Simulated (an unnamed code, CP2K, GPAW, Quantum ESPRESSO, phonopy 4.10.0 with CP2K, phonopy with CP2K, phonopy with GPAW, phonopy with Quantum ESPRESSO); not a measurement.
# AlBiS3 (Pm-3m): modes at Γ in several programs, part 3 of 3

Wanted: relaxed cell and Γ modes of AlBiS3 (Pm-3m), from more than one program.

Quantum ESPRESSO 7.5; DFT LDA, scalar-relativistic, plane waves, JTH PAW pseudopotentials (first level; the others are named where they enter).

So far, highest optical zone-centre mode (no LO-TO term) (cm⁻¹): step 5 (from forces to phonons, Quantum ESPRESSO LDA (own cell)) 469; step 7 (force constants by phonopy, GPAW LDA) 474; step 10 (from forces to phonons, GPAW LDA szp(dzp)) 517.

The structure was built from a prototype and need not be the compound's stable phase.

## 13. Force constants by phonopy, CP2K PBEsol DZVP-MOLOPT-SR-GTH

Level of this step: DFT PBEsol, Gaussian and plane waves, DZVP-MOLOPT-SR-GTH basis, GTH pseudopotentials (phonopy 4.10.0 with CP2K).

The input, phonons.py:

```python
import numpy as np
import phonopy

ph = phonopy.load('phonopy_disp.yaml', produce_fc=False, is_nac=False)
f = np.load('forces.npy')
ph.forces = f - f.mean(axis=1, keepdims=True)
ph.produce_force_constants()
ph.symmetrize_force_constants()
ph.run_qpoints([[0, 0, 0]])
print('THz', np.round(ph.qpoints.frequencies[0], 3))
ph.set_irreps([0, 0, 0], degeneracy_tolerance=0.05)
ph.show_irreps()
```

The run is started by

```console
> python phonons.py
```

Output:

```text
THz [-4.391 -4.391 -4.391 -3.99  -3.99  -3.99  -0.     0.     0.     3.114
  3.114  3.114 14.687 14.687 14.687]

-------------------------------
  Irreducible representations
-------------------------------
q-point: [0. 0. 0.]
Point group: m-3m
Point group at q-point: m-3m

Original rotation matrices:

     1         2         3         4         5         6
 --------  --------  --------  --------  --------  --------
  1  0  0  -1  0  0   0 -1  0   0  1  0  -1  0  0   1  0  0
  0  1  0   0 -1  0   1  0  0  -1  0  0   0 -1  0   0  1  0
  0  0  1   0  0 -1   0  0  1   0  0 -1   0  0  1   0  0 -1

     7         8         9        10        11        12
 --------  --------  --------  --------  --------  --------
[...]
13        14        15        16        17        18
 --------  --------  --------  --------  --------  --------
[...]
37        38        39        40        41        42
[...]
43        44        45        46        47        48
[...]
Transformation matrix:

 1.000  0.000  0.000
 0.000  1.000  0.000
[...]
C2        sgd       C3        S6        C4        S4
[...]
C3        S6        C2        sgd       C3        S6
[...]
C4        S4        C3        S6        C4        S4
[...]
C3        S6        C2        sgd       C3        S6
 --------  --------  --------  --------  --------  --------
[...]
C2        sgd       C3        S6        C4        S4
 --------  --------  --------  --------  --------  --------
[...]
0  0 -1   0  0  1   0  0 -1   0  0  1   0  0 -1   0  0  1
  0 -1  0   0  1  0  -1  0  0   1  0  0   0  1  0   0 -1  0

Character table:

  1 (  -4.391): T2u
    ( 3,   0.0) ( 3, 180.0) ( 1, 180.0) ( 1,   0.0) ( 1, 180.0) ( 1,   0.0)
    ( 1, 180.0) ( 1,   0.0) ( 1, 180.0) ( 1,   0.0) ( 1,   0.0) ( 1, 180.0)
    ( 1, 180.0) ( 1,   0.0) ( 1,   0.0) ( 1, 180.0) ( 0,   0.0) ( 0,   0.0)
[...]
4 (  -3.990): T1u
[...]
7 (  -0.000): T1u
[...]
10 (   3.114): T1u
[...]
13 (  14.687): T1u
[...]
( 0,   0.0) ( 0,   0.0) ( 1, 180.0) ( 1,   0.0) ( 0,   0.0) ( 0,   0.0)
    ( 1, 180.0) ( 1,   0.0) ( 0,   0.0) ( 0,   0.0) ( 1,   0.0) ( 1, 180.0)
```

Worked out from the results:

```yaml
highest_optical_zone_centre_mode_no_lo_to_term: 489.9 cm⁻¹
lowest_optical_zone_centre_mode: -146.4 cm⁻¹
```

No LO-TO term; unit eigenvectors of the mass-weighted matrix. The modes at Γ (shares of kinetic energy by element, %) (negative means imaginary):

```tsv
mode	frequency (cm⁻¹)	symmetry	Bi %	Al %	S %
1	-146.4	T2u	0	0	100
2	-146.4	T2u	0	0	100
3	-146.4	T2u	0	0	100
4	-133.1	T1u	27	0	73
5	-133.1	T1u	27	0	73
6	-133.1	T1u	27	0	73
7	0.0	T1u	63	8	29
8	0.0	T1u	63	8	29
9	0.0	T1u	63	8	29
10	103.9	T1u	10	54	36
11	103.9	T1u	10	54	36
12	103.9	T1u	10	54	36
13	489.9	T1u	0	37	63
14	489.9	T1u	0	37	63
15	489.9	T1u	0	37	63
```

The highest optical mode goes from 469 cm⁻¹ in the first level to 490 cm⁻¹ in the same cell, which was relaxed with LDA and not with PBEsol.

## 14. Side by side: Quantum ESPRESSO LDA JTH PAW 40 (own cell) and CP2K PBEsol DZVP-MOLOPT-SR-GTH 800

Numbers from this step:

* root-mean-square difference: 15.26 cm⁻¹
* largest difference: 21.06 cm⁻¹

Optical modes, paired by symmetry label. Frequencies side by side, by row:

```tsv
q (reciprocal lattice)	mode	Quantum ESPRESSO LDA JTH PAW 40 (own cell) (cm⁻¹)	CP2K PBEsol DZVP-MOLOPT-SR-GTH 800 (cm⁻¹)
0 0 0	1	-159.5	-146.4
0 0 0	2	-159.5	-146.4
0 0 0	3	-159.5	-146.4
0 0 0	4	-150.9	-133.1
0 0 0	5	-150.9	-133.1
0 0 0	6	-150.9	-133.1
0 0 0	10	104.3	103.9
0 0 0	11	104.3	103.9
0 0 0	12	104.3	103.9
0 0 0	13	468.8	489.9
0 0 0	14	468.8	489.9
0 0 0	15	468.8	489.9
```

The largest difference on the solved modes is 21.1 cm⁻¹, 4.5 % of the first level's highest frequency, on a mode that goes from 469 to 490 cm⁻¹.

## 15. All levels side by side

Results are set side by side.

Optical modes at the zone centre, no LO-TO term. Levels:

```tsv
level	volume (Å³/atom)	highest (cm⁻¹)	median (cm⁻¹)	lowest optical (cm⁻¹)	imaginary modes
Quantum ESPRESSO LDA JTH PAW 40 (own cell)	19.05	468.8	-23.3	-159.5	6
GPAW LDA 500	19.05	474.4	-24.1	-159.2	6
GPAW LDA szp(dzp)	19.05	517.4	-9.8	-143.9	6
CP2K PBEsol DZVP-MOLOPT-SR-GTH 800	19.05	489.9	-14.6	-146.4	6
```

The highest mode spans 468.8 to 517.4 cm⁻¹ over the rows.

## 16. Results

- space group after relaxation: Pm-3m
- highest and lowest optical mode, Quantum ESPRESSO LDA JTH PAW 40 (own cell): 469 and -160 cm⁻¹
- highest and lowest optical mode, GPAW LDA 500: 474 and -159 cm⁻¹
- highest and lowest optical mode, GPAW LDA szp(dzp): 517 and -144 cm⁻¹
- highest and lowest optical mode, CP2K PBEsol DZVP-MOLOPT-SR-GTH 800: 490 and -146 cm⁻¹
- highest optical zone-centre mode (no LO-TO term) (first level): 468.8 cm⁻¹

In words: With Quantum ESPRESSO LDA the optical modes of AlBiS3 at the zone centre run from 160i to 469 cm⁻¹, so the structure is a saddle point at this level. In the first level's cell, GPAW LDA 500 misses Quantum ESPRESSO LDA JTH PAW 40 by 0.61 %, and GPAW LDA szp(dzp), the farthest, misses it by 6.0 % of its highest frequency (root mean square). Of the further levels GPAW LDA 500 and CP2K PBEsol DZVP-MOLOPT-SR-GTH 800 stand closest, 2.9 % apart by the same measure. Imaginary modes count as negative numbers here; near zero a small change of the force constants moves a frequency far, so these shares overstate differences in soft modes and another measure could rank the levels otherwise. The forces of GPAW LDA szp(dzp) don't sum to zero, a ripple of the grid, which takes part in the differences above. Every level has imaginary modes at the zone centre, so this structure is a saddle point. These are harmonic frequencies at zero temperature: anharmonic shifts and linewidths and thermal expansion are left out. Spin-orbit coupling is left out, which can matter for the heavy elements here. The functional closes or nearly closes the gap here, so the crystal was run with smearing as for a metal, whatever it is in nature. The unnamed code's run uses PAW files made for PBE under another functional. The structure is a hypothetical one, built on a prototype. The electrons are smeared by 0.0999611 and 0.1 eV in the forces, which acts like an electron temperature; in a metal or semimetal, modes can move by several per cent with it and with the k mesh.

[Host names and launcher messages were left out of these logs when they were recorded.]

[Logs are printed without paths, hosts, clocks, repeated set-up lines and the standing remarks that a program may print on its own settings, such as how far it seeks lower states.]

[Hosts, paths, dates, database ids (printed as entryN), source tags and the programs' standing remarks are cut or masked in the printed files.]
